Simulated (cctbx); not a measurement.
# Lattice, Laue class and space group of a new crystal

Cell: a = 10.2480 Å, b = 10.2480 Å, c = 10.2480 Å, α = 90.00°, β = 90.00°, γ = 90.00°. Expected content of the cell: Bi24 Ag2 O40.

The data are simulated with cctbx, not measured: synchrotron X-rays, λ = 0.4959 Å, to d = 0.6 Å, 80 % of the full sphere, strongest reflection 40000 counts, noise from counting, a 3 % proportional error and a noise floor of 8 counts (s.d.); no absorption, some extinction.

A first pass over the reflections prints:

```text
16618 reflections to d = 0.601 A
centring   violations  <I/sigma> of those
    A       4008 of  8359      9.0
    B       3975 of  8321      9.0
    C       3993 of  8342      9.0
    I          0 of  8274      0.0
    R       5274 of 11117      8.9
    F       5988 of 12511      9.0
Laue class    unique    Rint  (classes that these axes allow; Friedel mates merged)
I 1 2/m 1        2715   0.028
I 1 1 2/m        2710   0.028
I 2/m 1 1        2707   0.028
I m m m          1477   0.030
I 4/m            1366   0.489
I 4/m m m         785   0.492
I m -3            496   0.032
I m -3 m          293   0.492
space group    extra absences  I>4sigma  <I/sigma>
I 2 3                   0          0         -  acentric
I 21 3                  0          0         -  acentric
I m -3                  0          0         -  centric
Wilson B = 0.98 A^2   <|E^2-1|> = 0.772 (0.968 centric, 0.736 acentric)   E^2>4: 2.2 %
shell (A)         n   <I/sigma>
 7.25 - 1.20     70     74.5
 1.20 - 0.95     63     76.8
 0.95 - 0.83     64     76.1
 0.83 - 0.76     61     63.3
 0.76 - 0.70     61     65.8
 0.70 - 0.66     57     58.5
 0.66 - 0.63     54     59.7
 0.63 - 0.60     66     55.3
```

Q: Read the symmetry from these tables.

The reflections that I centring forbids are absent (⟨I/σ⟩ near 0), so the lattice is I.

Rint stays low (0.028 to 0.032) up to I m -3 and is 0.489 or more in the other classes.

3 settings pass the absence test. No glide or screw absences show, which leaves I 2 3, I 21 3 and I m -3.

⟨|E²−1|⟩ = 0.772 leans to a non-centrosymmetric structure. The Wilson B of 0.98 Å² means U ≈ 0.0124 Å².

The true group is I23 (no. 197), Laue class m-3, non-centrosymmetric. The tables only narrow the choice to the tied entries; cell content, site symmetry and trial solutions must settle it.

This is a model crystal, built by substitution and not relaxed, with assumed displacement parameters.

Measured cost: 0.52 s on 1 thread of Arm Neoverse N1, shared host (cctbx, space-group search, AgBi12O20).

[Logs are printed without paths, hosts, clocks, repeated set-up lines and the standing remarks that a program may print on its own settings, such as how far it seeks lower states.]
